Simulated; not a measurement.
# MoI2 (1T sheet): Hubbard U and Hund's J by constrained RPA, part 2 of 2

How strongly is the local Coulomb interaction screened in MoI2 (1T sheet)?

Non-magnetic PBE, then constrained RPA, plane waves, PAW.

So far. Step 3 (Constrained RPA: Mo t2g, bands v2 to c1, 6×6×1 mesh …): On the Mo t2g shell, screening brings the on-site interaction from 10.7 eV down to U = 2.51 eV.

**4. Constrained RPA: Mo d, bands v2 to c3, 6×6×1 mesh, medium accuracy**

Level of this step: constrained RPA on PBE, plane waves, PAW.

input.yaml

```yaml
crystal:
  lattice:
    - [0.0, 2.66001038, 2.66001038]
    - [2.66001038, -2.66001038, 0.0]
    - [17.79295725, 17.79295725, -17.79295725]
  atoms:
    - { symbol: Mo, position: [0.0, 0.0, 0.3165189061] }
    - { symbol: I, position: [0.3333333333, 0.6666666667, 0.3739443148] }
    - { symbol: I, position: [0.6666666667, 0.3333333333, 0.2590934973] }
  periodic: [true, true, false]
kpoints:
  mp_grid: { grid: [6, 6, 1] }
hamiltonian:
  xc: pbe
scf:
  occupations: { method: gaussian, width: 0.08 }
  n_extra_bands: 19
  max_iter: 150
  lower_state_search: "off"
output:
  crpa:
    kmesh: [6, 6, 1]
    target_bands: [v2, c3]
    projections: [{ species: Mo, l: d, shell: 4 }]
  local_orbitals:
    kmesh: [12, 12, 1]
    orbitals: [{ species: Mo, l: d, shell: 4 }]
    window: { bands: [v2, c3] }
    seedname: lo
```

Run with:

```bash
dft run input.yaml --threads 4 --pin off --max-ram 14745MiB --backend cpu --events-out ev --progress --plain --runs-dir out
```

Numbers of over 12 decimals in the logs are rounded to 6 here.

What it wrote:

```text
[...]
Crystal: 3 atoms, lattice volume = 377.690 Å³
Basis set: ecut = 420 eV, 7399 PW (Γ)
Bands: 43, of which v1, the nominal top of the filled ones, is band 24 counted from 1 (23 counted from 0)
Symmetry: 12 space group operations
[...]
k-points: 7 of 36
[...]
SCF iter   1: F=—  HF=-19980.950147 eV  |F-HF|=—  |Δ(HF+E_count)|=         —  Δρ=2.64e-3  dr2=6.50e-2  ethr=1.77e-3  ⟨swp⟩=12.4  Hψ=2200  notcnv=0  defer=60
[...]
SCF iter   7: F=-19980.941594 eV  HF=-19980.941594 eV  |F-HF|=1.37e-7  |Δ(HF+E_count)|=   9.52e-7  Δρ=3.70e-6  dr2=4.93e-8  ethr=2.08e-10  ⟨swp⟩=23.1  Hψ=2530  notcnv=0
SCF 1 converged in 7 iterations: F = -19980.941594 eV  dr2 = 4.93e-8
[...]
cRPA screening: q 1/36
cRPA screening: q 2/36
cRPA screening: q 8/36 (q-point 3)
cRPA screening: q 14/36 (q-point 4)
cRPA screening: q 17/36 (q-point 8)
cRPA screening: q 23/36 (q-point 9)
cRPA screening: q 35/36 (q-point 15)
SCF converged after 7 iterations
Free energy (F): -19980.941594 eV
[...]
Internal energy: -19980.930471 eV  (E = F + TS)
E sigma→0 (E₀):  -19980.936032 eV
Entropy (-TS):   -0.011123 eV (-3.708 meV/atom)
Fermi energy:    -3.668183 eV
[...]
--- Band table (eV; the first three rows and the last of 7) ---
  k-point 0: bands = [... 20 lower, -5.5165, -5.5165, -4.8062, -4.6506, -4.6506, -2.1954, -2.1954, -1.0363, ... 15 higher]
  k-point 1: bands = [... 20 lower, -7.0274, -6.1952, -4.9053, -4.1043, -4.0274, -2.8325, -2.3216, -0.4092, ... 15 higher]
  k-point 2: bands = [... 20 lower, -7.5263, -6.6712, -5.3367, -3.6084, -3.5527, -2.2705, -2.2282, -0.0481, ... 15 higher]
  k-point 6: bands = [... 20 lower, -8.0762, -8.0762, -3.8310, -3.8154, -3.8154, -2.2912, -2.2912, 0.0961, ... 15 higher]
  the weakly bound empty levels are not read free of the cell's end (no_gap_told)
[...]
χ-basis size per q: N_G = 1326..1415
[...]
Site 0, 4D, 5 of 5 d orbitals (Wannier functions 1, 2, 3, 4, 5; wannier90's mr 1, 2, 3, 4, 5):
      screened: U = 3.0024 eV, U' = 2.4812 eV, J = 0.2358 eV
      screened d-shell averages: U_bar = F0 = 2.5854 eV, J_bar = 0.3400 eV
      screened, to within: U = 1.1e-2 eV, U' = 1.1e-2 eV, J = 5.0e-4 eV
      screened d-shell averages, to within: U_bar = 9.4e-3 eV, J_bar = 7.1e-4 eV
      bare: V = 10.1170 eV, V' = 9.3430 eV, J = 0.3298 eV
      bare d-shell averages: V_bar = F0 = 9.4978 eV, J_bar = 0.4846 eV
[...]
```

Run time: 7.2 min. Hardware: 4 threads of Arm Neoverse V1, shared host; peak memory 2.2 GiB; 28 min of CPU time.

This step gave:

* U: 3.002 eV
* U prime (inter-orbital): 2.481 eV
* J: 0.2358 eV
* bare V: 10.12 eV
* bare J: 0.3298 eV
* stated bound on U: 0.01016 eV
* U over bare V: 0.2968
* electrons in the window: 4.000
* head of the constrained inverse dielectric matrix: 0.6302
* least eigenvalue of the projection's overlap: 0.4337
* target functions: 5
* bands in the sums: 54
* r.m.s. miss of the model bands: 0.003344 eV
* width of the target bands: 3.854 eV
* weight of the projected orbitals in the window: 0.7382

On the Mo d shell, screening brings the on-site interaction from 10.1 eV down to U = 3.00 eV.

Kanamori averages over each shell's functions. Crpa shells, by row:

```
site  element  shell  orbitals  U (eV)  U' (eV)  J (eV)  bare V (eV)  bare V' (eV)  bare J (eV)  bound on U (eV)
   1       Mo     4D         5   3.002    2.481  0.2358        10.12         9.343       0.3298          0.01016
```

Density-density elements U_iijj, eV. U matrix, by row:

| orbital | Mo1 dz2 | Mo1 dxz | Mo1 dyz | Mo1 dx2-y2 | Mo1 dxy |
| --- | --- | --- | --- | --- | --- |
| Mo1 dz2 | 2.711 | 2.524 | 2.524 | 2.212 | 2.35 |
| Mo1 dxz | 2.524 | 3.197 | 2.601 | 2.408 | 2.601 |
| Mo1 dyz | 2.524 | 2.601 | 3.197 | 2.408 | 2.601 |
| Mo1 dx2-y2 | 2.212 | 2.408 | 2.408 | 2.711 | 2.582 |
| Mo1 dxy | 2.35 | 2.601 | 2.601 | 2.582 | 3.197 |

Exchange elements U_ijji, eV. J matrix, by row:

```
   orbital  Mo1 dz2  Mo1 dxz  Mo1 dyz  Mo1 dx2-y2  Mo1 dxy
   Mo1 dz2        -    0.185    0.185       0.249    0.256
   Mo1 dxz    0.185        -    0.285       0.232    0.285
   Mo1 dyz    0.185    0.285        -       0.232    0.285
Mo1 dx2-y2    0.249    0.232    0.232           -    0.162
   Mo1 dxy    0.256    0.285    0.285       0.162        -
```

Projected local orbitals of the target window. The electronic bands at the labelled points (eV, zero at the Fermi level; # counts the bands kept):

```csv
point,#1,#2,#3,#4,#5
Γ,-1.14,-0.98,-0.98,1.47,1.47
halfway,-1.45,-0.17,-0.10,0.94,1.36
M,-1.87,0.21,0.51,1.55,1.99
halfway,-1.08,0.16,0.31,1.05,1.90
K,-0.16,-0.15,-0.15,1.38,1.38
halfway,-0.96,-0.59,0.21,0.80,1.41
Γ,-1.14,-0.98,-0.98,1.47,1.47
```

The same for Kohn-Sham, solved directly:

```csv
point,#1,#2,#3,#4,#5
Γ,-1.14,-0.98,-0.98,1.47,1.47
M,-1.87,0.21,0.51,1.55,1.99
K,-0.16,-0.15,-0.15,1.38,1.38
Γ,-1.14,-0.98,-0.98,1.47,1.47
```

The first set of electronic bands as a text plot (rows in eV):

```
    1.9 |                 ***********        *****
    1.7 |               **           *     **     **
    1.6 |               *******       ***
    1.4 |*******  ******       *         **         **       ****
    1.3 |       **  **          **      *                  *****
    1.1 |   **                    ** ***   **         *******
    0.9 |     **  **                *                 *****
    0.8 |       **                           *********
    0.6 |
    0.5 |                 *********            ***
    0.3 |               **         **        **   **
    0.1 |             ****************     **       **
    0.0 |           **                ***             ***
   -0.2 |       ****                     **
   -0.3 |       **                      *  ****          **
   -0.5 |     **                      **     *******  *******
   -0.7 |   **                       *         ***  **     **
   -0.8 | **                        *             **         ***
   -1.0 |*                                          *****       *
   -1.1 |*******                   *                     ********
   -1.3 |       **                *
   -1.5 |         **            **
   -1.6 |           ****       *
   -1.8 |               *******
         Γ                   M           K                      Γ
```

Onsite levels, by row:

```csv
orbital,level less Fermi level (eV)
Mo1 dz2,1.29
Mo1 dxz,-0.3771
Mo1 dyz,-0.3771
Mo1 dx2-y2,1.29
Mo1 dxy,-0.3771
```

Largest distinct elements between sites. Hoppings, by row:

| from | to | cell | distance (Å) | t (eV) |
| --- | --- | --- | --- | --- |
| Mo1 dxy | Mo1 dxy | 0 -1 0 | 3.762 | -0.4354 |
| Mo1 dx2-y2 | Mo1 dx2-y2 | 0 1 0 | 3.762 | -0.1547 |
| Mo1 dx2-y2 | Mo1 dx2-y2 | 0 -2 0 | 7.524 | 0.1398 |
| Mo1 dyz | Mo1 dyz | 0 -1 0 | 3.762 | 0.1042 |
| Mo1 dz2 | Mo1 dz2 | 1 0 0 | 3.762 | -0.103 |
| Mo1 dz2 | Mo1 dxy | 0 -1 0 | 3.762 | 0.0997 |
| Mo1 dz2 | Mo1 dxy | 2 1 0 | 6.516 | 0.0946 |
| Mo1 dz2 | Mo1 dz2 | 2 2 0 | 7.524 | 0.0912 |
| Mo1 dx2-y2 | Mo1 dz2 | -1 0 0 | 3.762 | -0.0895 |
| Mo1 dx2-y2 | Mo1 dyz | 1 0 0 | 3.762 | -0.0863 |
| Mo1 dx2-y2 | Mo1 dz2 | 2 0 0 | 7.524 | 0.0841 |
| Mo1 dxz | Mo1 dx2-y2 | 1 -1 0 | 6.516 | 0.0819 |

**5. The windows together**

Times are wall times on 4 threads of Arm Neoverse V1, shared host, good to a factor of about two.

```csv
target,bands,functions,width (eV),bare V (eV),U (eV),U′ (eV),J (eV),U/V,time
Mo t2g,v2–c1,3,2.38,10.70,2.51,1.94,0.26,0.23,4.4 min
Mo d,v2–c3,5,3.85,10.12,3.00,2.48,0.24,0.30,7.2 min
```

**6. Results**

| Item | Value |
| --- | --- |
| Mo t2g | U 2.51 eV, U′ 1.94 eV, J 0.26 eV, bare V 10.7 eV |
| Mo d | U 3.00 eV, U′ 2.48 eV, J 0.24 eV, bare V 10.1 eV |
| method | constrained RPA on non-magnetic PBE, 6×6×1 mesh, static; search for lower states off |

In words: For Mo t2g, screening cuts the on-site interaction from 10.70 eV to 2.51 eV. U − 2J differs from U′ by +0.04 eV, so the Kanamori relation holds well. U is 1.1 times the width of the target bands. With the window Mo d U becomes 3.00 eV and the bare V 10.12 eV, so U/V goes from 0.23 to 0.30. The parent state is non-magnetic and the interaction static (zero frequency); U depends on the window and the orbitals, so it belongs to this model alone. The bands cross the Fermi level under this constraint, which need not be the crystal's state: magnetic order, correlation or a lattice distortion may open a gap.

[Paths, hosts, dates, memory and timing lines, banners, echoed tables and standing remarks are left out of the program output.]

[Logs are printed without paths, hosts, clocks, repeated set-up lines and the standing remarks that a program may print on its own settings, such as how far it seeks lower states.]

[Runs of the session that timed out or met a known fault of the program may be left out.]

[Hosts, paths, dates, database ids (printed as entryN), source tags and the programs' standing remarks are cut or masked in the printed files.]
